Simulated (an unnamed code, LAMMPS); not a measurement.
# Glassy 33Al2O3-67P2O5 (mol %) (57 atoms) in motion, part 3 of 3

How do the atoms of glassy 33Al2O3-67P2O5 (mol %) (57 atoms) move, and what local order do they keep?

unnamed code; Kohn-Sham DFT, PBE, PAW (set soft_2), plane waves.

The cell: 6 Al, 12 P and 39 O. The quench rate of 60 K/ps is orders of magnitude faster than experiment. The network of bonds at the start is that of the classical potential that made the cell. The Brillouin zone is sampled at Γ only, in a cell whose shortest periodic width is 9 Å.

So far, density (g/cm³): step 4 (structure statistics late in the run) 2.42.

### Step 5. Single point at the last frame (continued)

Electrostatic potential energy in the bc plane at fractional x = 0.335, with atoms of Al and P and O within 0.2 Å of it. With pseudopotentials it is smooth inside the atoms' cores, unlike the true potential.

Ten even steps from '_' (-42 eV) to '@' (10 eV), each cell a mean:
```
++##%%%%++::--%%@@@@@@@@%%++--==**##%%@@@@@@%%##**++
**++##%%%%##%%@@@@@@@@@@@@%%**--..==##**==**%%**++##
##++##%%@@@@@@@@@@@@@@@@@@%%++..__::++::..--**++**##
++++##@@@@@@@@@@@@@@@@@@@@%%++--::==##==::==##**++**
**##%%@@@@@@@@@@@@@@@@@@##--..--**##%%%%##%%%%%%****
++--==%%@@@@@@@@@@@@@@@@**____..##@@@@@@@@@@@@@@%%%%
::__..**@@@@@@@@@@@@@@@@##::..==%%@@@@@@@@@@@@@@@@%%
::__..**%%@@@@@@@@@@@@@@@@%%##%%@@@@@@@@@@@@@@@@@@%%
**----**##%%@@@@@@@@@@@@@@@@@@@@@@@@@@@@@@@@@@@@@@@@
##==..::****++##@@@@@@@@@@@@@@@@@@@@@@@@@@@@@@@@@@%%
##--..::++..__::**%%##%%%%@@@@@@@@@@@@@@@@%%@@@@@@%%
****==++**..____++++----**%%@@@@@@@@@@%%######%%%%##
--**##%%%%++--==++..____::##%%@@@@@@%%**==--++##++::
::##@@@@@@@@%%%%++______..**%%@@@@@@%%++..__--**==..
**@@@@@@@@@@@@%%**::____--##%%@@@@@@%%**::..==####++
@@@@@@@@@@@@@@@@**::::++##%%@@@@@@@@%%##**++##%%@@@@
@@@@@@@@@@@@@@%%::__..**@@@@@@@@@@@@@@@@%%%%%%@@@@@@
@@@@@@@@@@@@@@##::__..##@@@@@@@@@@@@@@@@@@@@@@@@@@@@
@@@@@@@@@@@@@@@@**--++%%@@@@@@@@@@@@@@@@@@@@@@@@@@@@
@@@@@@@@@@@@@@%%####%%%%@@@@@@@@@@@@@@@@@@@@@@@@@@@@
@@@@@@@@@@@@%%##******%%@@@@@@@@@@@@@@@@@@@@@@@@@@@@
@@@@@@@@@@@@%%##++++**##%%##**%%@@@@@@@@@@@@@@@@@@@@
@@@@@@@@%%****##******%%**::__--%%@@@@@@@@@@@@@@@@@@
%%%%@@@@++..::##%%%%%%%%**..__::##@@@@@@@@@@@@@@%%%%
```
Columns run along b (9.3 Å; values clipped at the 3rd and 97th percentile), rows up along c (9.3 Å). Atoms in or near the plane, at fractional coordinates: Al at (0.98, 0.89), P at (0.41, 0.43), O at (0.36, 0.28), O at (0.54, 0.76), O at (0.05, 0.70), O at (0.54, 0.03), O at (0.24, 0.52).

Mean Löwdin charges: Al +1.38, O -0.75, P +2.18 e (they miss 1.6 % of the electrons, so they add up to more than the cell's charge).

The surroundings of O50, which has 1 bonded neighbour where the commonest count for O is 2, nearest first, numbered as they follow in the input and with coordinates relative to it.

| atom | x | y | z | distance (Å) | bonds | Löwdin charge (e) | Fx | Fy | Fz (eV/Å) |
| --- | --- | --- | --- | --- | --- | --- | --- | --- | --- |
| O50 | 0.00 | 0.00 | 0.00 | 0.00 | 1 | -0.72 | 0.66 | 1.82 | 0.32 |
| P10 | 0.03 | 1.47 | 0.17 | 1.48 | 4 | 2.09 | -1.70 | -0.76 | 0.68 |
| O35 | -0.64 | -1.65 | -1.66 | 2.42 | 2 | -0.76 | -0.61 | -1.60 | -1.00 |
| O44 | -1.31 | 2.09 | 0.76 | 2.58 | 2 | -0.82 | 0.68 | 0.11 | -0.27 |
| O38 | -0.17 | 2.20 | -1.44 | 2.63 | 2 | -0.72 | -1.18 | -0.99 | -0.39 |
| O24 | 1.27 | 2.19 | 0.80 | 2.66 | 2 | -0.75 | 0.17 | 1.15 | -1.82 |
| O37 | 0.71 | -0.45 | 2.59 | 2.73 | 1 | -0.74 | -0.80 | 3.82 | -0.69 |
| O21 | -2.56 | -0.98 | -0.20 | 2.75 | 2 | -0.74 | -1.27 | -0.27 | 0.25 |
| O56 | 2.44 | -1.62 | -0.32 | 2.95 | 1 | -0.79 | 0.97 | 0.66 | -1.23 |
| O22 | -2.12 | 0.48 | -2.00 | 2.96 | 2 | -0.76 | 0.77 | 0.75 | -1.08 |
| P11 | -1.91 | -2.13 | -0.88 | 3.00 | 4 | 2.18 | 2.14 | -1.89 | -1.30 |

The column of bonds counts only the pairs O-P within 2.11 Å, O-Al within 2.27 Å; other neighbours, such as metal atoms beside each other in a compound, aren't counted, and periodic images can show an atom twice.

### Step 6. A run with a doubtful setting

A doubtful change is made on purpose, to see how the program answers.

The input, input.yaml:

```yaml
crystal:
  lattice:
    - [9.2584, 0.0, 0.0]
    - [0.0, 9.2584, 0.0]
    - [0.0, 0.0, 9.2584]
  atoms:
    [... the 57 atom lines of step 5 ...]
kpoints:
  mp_grid: { grid: [1, 1, 1] }
hamiltonian:
  xc: pbe
scf:
  occupations: { method: fixed }
  max_iter: 60
output:
  forces: true
basis:
  ecutwfc: "40 Ry/bohr"
```

Command:

```
$ dft run input.yaml --threads 4 --pin off --max-ram 8192MiB --backend cpu --events-out ev --progress --plain --runs-dir out
```

Numbers of over 12 decimals in the logs are rounded to 6 here.

The program printed:

```text
Error: YAML parse error: error: line 74 column 12: unknown unit factor `Ry/bohr`
  --> <input>:74:12
   |
72 |   forces: true
73 | basis:
74 |   ecutwfc: "40 Ry/bohr"
   |            ^ unknown unit factor `Ry/bohr`
```

It took 0.03 s on 4 threads of Arm Neoverse V1, shared host; peak memory 0.022 GiB.

The run ended with an error.

The program's message: “Error: YAML parse error: error: line 74 column 12: unknown unit factor `Ry/bohr`”

The fault in the input: a cutoff in the wrong unit (basis.ecutwfc = "40 Ry/bohr"). The fix is to take out basis.ecutwfc.

### Step 7. Other settings

Changed here: scf.eigensolver.kind = "davidson", scf.mixing.algorithm = "broyden", scf.mixing.beta = 0.05 and total_charge = -1.

input.yaml, the sections that differ from step 6:

```yaml
scf:
  occupations: { method: fixed }
  mixing: { algorithm: broyden, beta: 0.05 }
  eigensolver: { kind: davidson }
output:
  forces: true
  stress: true
  populations: true
  dos:
    method: { smearing: { sigma: 0.1 } }
    de: 0.1
    projected: { site_lists: { Al: [Al], O: [O], P: [P] } }
  eigenvalues: true
total_charge: -1
# crystal, kpoints, hamiltonian: as in step 6
# basis: removed
```

The program printed:

```text
Error: inconsistent input (scf.occupations.method, magnetization): a σ = 0 step fill (method: fixed, or a smearing width below the step floor) cannot realise an odd electron count (313) without a locked total moment — the per-k integer fill puts the same N_el/2 bands in each spin channel; [...]
```

It took 0.05 s on 4 threads; peak memory 0.073 GiB.

The run ended with an error.

The program's message: “Error: inconsistent input (scf.occupations.method, magnetization): a σ = 0 step fill (method: fixed, or a smearing width below the step floor) cannot realise an odd electron count (313) without a lock …”

Runs without a result: scf.eigensolver.kind = "davidson", scf.mixing.algorithm = "broyden", scf.mixing.beta = 0.05 and total_charge = -1 (refused).

### Step 8. Outcome

* mean temperature, second half: 1056 K
* temperature swing, second half: 79.79 K
* mean pressure, second half: 0.8056 GPa
* slope of the conserved energy against time, by least squares: -0.0831 meV/atom/ps
* free energy per atom: -604.4282 eV/atom
* pressure: -1.967 GPa
* r.m.s. force component: 1.243 eV/Å
* gap (highest filled to lowest empty level): 2.714 eV
* wall time of the 2 DFT runs: 9.1 min

What this shows: Over the second half of 200 fs the temperature averages 1056 K with swings of 80 K r.m.s. The conserved energy stays within 0.18 meV/atom, peak to peak. The mean temperature of 1056 K lies well off the 900 K of the input: without a thermostat, the energy that the start releases heats the cell. The count of bonds goes from 72 in the first frame to 75 in the last, by one set of cutoffs: 1 pairs passed out of them and 4 came within. The run spans 0.20 ps, too short for its means to be equilibrium values. By these cutoffs 50 % of Al atoms have 4 and as many 5, 92 % of O atoms have 2 and all P atoms have 4 bonded neighbours. 92 % of the oxygens bridge two formers (P and Al) and 8 % are non-bridging.

The highest filled and lowest empty levels differ by 2.71 eV (at Γ alone); a semilocal functional tends to put such gaps too low. In a disordered cell it changes from sample to sample, and tail or defect levels can set it.

**Limits.** The starting topology of bonds comes from the classical model; in DFT 1 of its 72 bonded pairs passed out of the cutoffs and 4 came within them. The stress is far from hydrostatic: its diagonal is -3.5, -2.0, -0.4 GPa, compression counted positive. The pressure of -2.0 GPa is that of one thermal frame at a volume set beforehand, without the kinetic term.

[Logs are printed without paths, hosts, clocks, repeated set-up lines and the standing remarks that a program may print on its own settings, such as how far it seeks lower states.]

[Hosts, paths, dates, database ids (printed as entryN), source tags and the programs' standing remarks are cut or masked in the printed files.]
